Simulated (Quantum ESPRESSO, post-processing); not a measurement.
# 1T-SiSe2, 1 layer: parallel layout and speed, part 3 of 3

Which layout of ranks, pools and threads suits 1T-SiSe2, 1 layer? The physics should not care; the clock does.

Quantum ESPRESSO 7.5; plane-wave DFT, PBE, SPMS norm-conserving pseudopotentials.

So far. Step 7 (Self-consistent run: 1 rank, 1 pool, 4 threads a rank): Counted from each run's own zero (the valence top), the vacuum level differs from the first run's by -1 meV. Step 8 (Ground state: 2 ranks, 2 pools, 1 thread a rank): Counted from each run's own zero (the valence top), the vacuum level differs from the first run's by +2 meV.

## Step 9: Ground state: 1 rank, 1 pool, 1 thread a rank

c7.in

```
&control
  prefix = 'c7'
  outdir = './out'
  pseudo_dir = './pseudo'
  calculation = 'scf'
  tprnfor = .true.
/
&system
  ibrav = 0
  nat = 3
  ntyp = 2
  ecutwfc = 60
  ecutrho = 240
  occupations = 'smearing'
  smearing = 'fd'
  degauss = 0.004
  assume_isolated = 'esm'
  esm_bc = 'bc1'
/
&electrons
  conv_thr = 1e-07
  mixing_beta = 0.4
  electron_maxstep = 120
  mixing_mode = 'local-TF'
/
ATOMIC_SPECIES
  Se  78.9710  34_Se_16_1.9_2.1_pbe_n_v1.0.upf
  Si  28.0850  14_Si_4_1.9_1.9_pbe_n_v1.0.upf
CELL_PARAMETERS angstrom
  3.51000000000000 0.00000000000000 0.00000000000000
  -1.75500000000000 3.03974916728338 0.00000000000000
  0.00000000000000 0.00000000000000 18.80804977807582
ATOMIC_POSITIONS crystal
  Se  0.666666666667 0.333333333333 -0.048065849448
  Si  0.000000000000 0.000000000000 0.000000000000
  Se  0.333333333333 0.666666666667 0.048065849448
K_POINTS automatic
  12 12 1 0 0 0
```

Run with:

```
$ OMP_NUM_THREADS=1 pw.x -nk 1 -in c7.in > c7.out
```

Log:

```text
[banner, memory and clock lines left out]
Program PWSCF v.7.5 starts
[...]
Message from routine setup:
[...]
number of electrons       =        36.00
     number of Kohn-Sham states=           22
     kinetic-energy cutoff     =      60.0000  Ry
     charge density cutoff     =     240.0000  Ry
[...]
number of k points=    19  Fermi-Dirac smearing, width (Ry)=  0.0040
[...]
Dense  grid:    85135 G-vectors     FFT dimensions: (  36,  36, 180)
[...]
negative rho (up, down):  4.086E-05 0.000E+00
     Starting wfcs are   22 randomized atomic wfcs
[...]
estimated scf accuracy    <       0.07439510 Ry
[...]
negative rho (up, down):  1.420E-06 0.000E+00
[...]
estimated scf accuracy    <       0.04619711 Ry
[...]
estimated scf accuracy    <       0.00630613 Ry
[...]
estimated scf accuracy    <       0.00143872 Ry
[...]
estimated scf accuracy    <       0.00096815 Ry
[...]
estimated scf accuracy    <       0.00196131 Ry
[...]
estimated scf accuracy    <       0.00124587 Ry
[...]
estimated scf accuracy    <       0.00123369 Ry
[...]
negative rho (up, down):  2.151E-03 0.000E+00
[...]
estimated scf accuracy    <       0.00108868 Ry
[...]
negative rho (up, down):  1.734E-03 0.000E+00
[...]
estimated scf accuracy    <       0.00549624 Ry
[...]
negative rho (up, down):  5.215E-04 0.000E+00
[...]
estimated scf accuracy    <       0.00462152 Ry
[...]
negative rho (up, down):  1.393E-04 0.000E+00
[...]
estimated scf accuracy    <       0.00027012 Ry
[...]
negative rho (up, down):  2.804E-04 0.000E+00
[...]
estimated scf accuracy    <       0.00097858 Ry
[...]
negative rho (up, down):  2.108E-04 0.000E+00
[...]
estimated scf accuracy    <       0.00053834 Ry
[...]
negative rho (up, down):  1.036E-04 0.000E+00
[...]
estimated scf accuracy    <       0.00015641 Ry
[...]
negative rho (up, down):  3.941E-05 0.000E+00
[...]
estimated scf accuracy    <       0.00007439 Ry
[...]
negative rho (up, down):  1.808E-05 0.000E+00
[...]
estimated scf accuracy    <       0.00005317 Ry
[...]
negative rho (up, down):  3.930E-05 0.000E+00
[...]
estimated scf accuracy    <       0.00003840 Ry
[...]
negative rho (up, down):  6.871E-05 0.000E+00
[...]
estimated scf accuracy    <       0.00001923 Ry
[...]
negative rho (up, down):  4.592E-05 0.000E+00
[...]
estimated scf accuracy    <       0.00000534 Ry
[...]
negative rho (up, down):  3.644E-06 0.000E+00
[...]
estimated scf accuracy    <       0.00000663 Ry
[...]
negative rho (up, down):  3.411E-05 0.000E+00
[...]
estimated scf accuracy    <       0.00000033 Ry
[...]
negative rho (up, down):  2.632E-05 0.000E+00
[...]
estimated scf accuracy    <       0.00000044 Ry
[...]
estimated scf accuracy    <       0.00000032 Ry
[...]
negative rho (up, down):  3.908E-06 0.000E+00
[...]
estimated scf accuracy    <       0.00000071 Ry
[...]
the Fermi energy is    -4.5465 ev
!    total energy              =    -467.49294344 Ry
     estimated scf accuracy    <       0.00000003 Ry
     smearing contrib. (-TS)   =      -0.00000059 Ry
     internal energy E=F+TS    =    -467.49294284 Ry
[...]
one-electron contribution =     699.43963991 Ry
     hartree contribution      =    -362.05423429 Ry
     xc contribution           =     -89.38010287 Ry
     ewald contribution        =    -715.49824560 Ry
     convergence has been achieved in  26 iterations
[...]
Total force =     0.382361     Total SCF correction =     0.001813
[...]
```

Run time: 1.8 min. Hardware: 1 MPI rank of AMD EPYC 9R14 (Zen 4), shared host; peak memory 0.23 GiB.

Numbers from this step:

- Fermi energy: -4.546 eV
- valence top, on the run's zero: -5.089 eV
- conduction bottom, on the run's zero: -4.137 eV
- gap by band count: 0.9520 eV
- vacuum line at the lower end of the cell, over the valence top: 5.089 eV
- vacuum line at the upper end of the cell, over the valence top: 5.089 eV

The program's own clock; routines nest. Time by routine:

```tsv
routine	wall time (s)	calls
PWSCF	107.3	1
electrons	104	1
c_bands	84.64	27
cegterg	78.6	513
h_psi	63.32	3752
fftw	54.44	81846
vloc_psi	52.82	3752
sum_band	10.36	27
mix_rho	7.75	27
calbec	5.55	3828
h_psi:calbec	5.39	3752
add_vuspsi	4.47	3752
ffts	3.24	2692
init_run	2.77	1
```

Counted from each run's own zero (the valence top), the vacuum level differs from the first run's by -1 meV.

## Step 10: The series side by side

All levels:

```tsv
level	vacuum level over the valence top (eV)	its change from the first (meV)	energy from the first (meV an atom)	SCF iterations	wall time (s)	peak memory (GiB)	CPU time (s)
4 ranks, 4 pools, 1 thread a rank	5.09	0	0	25	38.66	0.53	153.6
4 ranks, 2 pools, 1 thread a rank	5.089	-0.475	-2.27e-4	25	42.47	0.43	168.9
4 ranks, 1 pool, 1 thread a rank	5.092	2.21	1.36e-4	27	39.24	0.38	155.1
2 ranks, 2 pools, 2 threads a rank	5.091	1.455	-1.81e-4	21	155.5	0.34	364.6
2 ranks, 1 pool, 2 threads a rank	5.089	-1.095	-2.72e-4	19	47.76	0.28	133.6
1 rank, 1 pool, 4 threads a rank	5.089	-0.925	-2.27e-4	27	432.9	0.23	877.3
2 ranks, 2 pools, 1 thread a rank	5.092	1.965	-1.36e-4	21	58.99	0.34	117.6
1 rank, 1 pool, 1 thread a rank	5.089	-1.095	-1.36e-4	26	107.9	0.23	107.8
```

## Step 11: A check by hand

Efficiency = (t₁ n₁)/(t₂ n₂) an iteration = (107.9/26 × 1) / (39.2/27 × 4) = 0.71.

## Step 12: What came out

```
fastest                            : 4 ranks, 4 pools, 1 thread a rank: 39 s, 25 iterations
slowest that converged             : 1 rank, 1 pool, 4 threads a rank: 7.2 min, 27 iterations
largest change of the vacuum level : 2 meV
```

The fastest choice is 4 ranks, 4 pools, 1 thread a rank: 39 s, 25 iterations. From 1 to 4 cores the time an iteration falls from 4.2 to 1.5 s, a parallel efficiency of 71 % by this measure and of 69 % in wall time; iterations differ in number and cost. On all 4 cores the layouts span 1.5 s (4 ranks, 1 pool, 1 thread a rank) to 16 s an iteration (1 rank, 1 pool, 4 threads a rank), and 0.23 to 0.53 GiB. Some layouts with several threads a rank ran hardly faster than one core, or slower; the cause (binding, or neighbours on the host) was not examined. The vacuum level differs by up to 3 meV between layouts, the slack that the SCF threshold leaves. Iteration counts run from 19 to 27 with the layout alone. The times come from a shared host and are rough. Peak memory is sampled during the run and can miss the peak. The geometry is as built, not relaxed.

[Logs are printed without paths, hosts, clocks, repeated set-up lines and the standing remarks that a program may print on its own settings, such as how far it seeks lower states.]

[Hosts, paths, dates, database ids (printed as entryN), source tags and the programs' standing remarks are cut or masked in the printed files.]

[Maps of the electrostatic potential energy from the unnamed code leave out the sawtooth potential of an applied field or a dipole correction, so their vacuum need not be flat; planar profiles and work functions include it.]
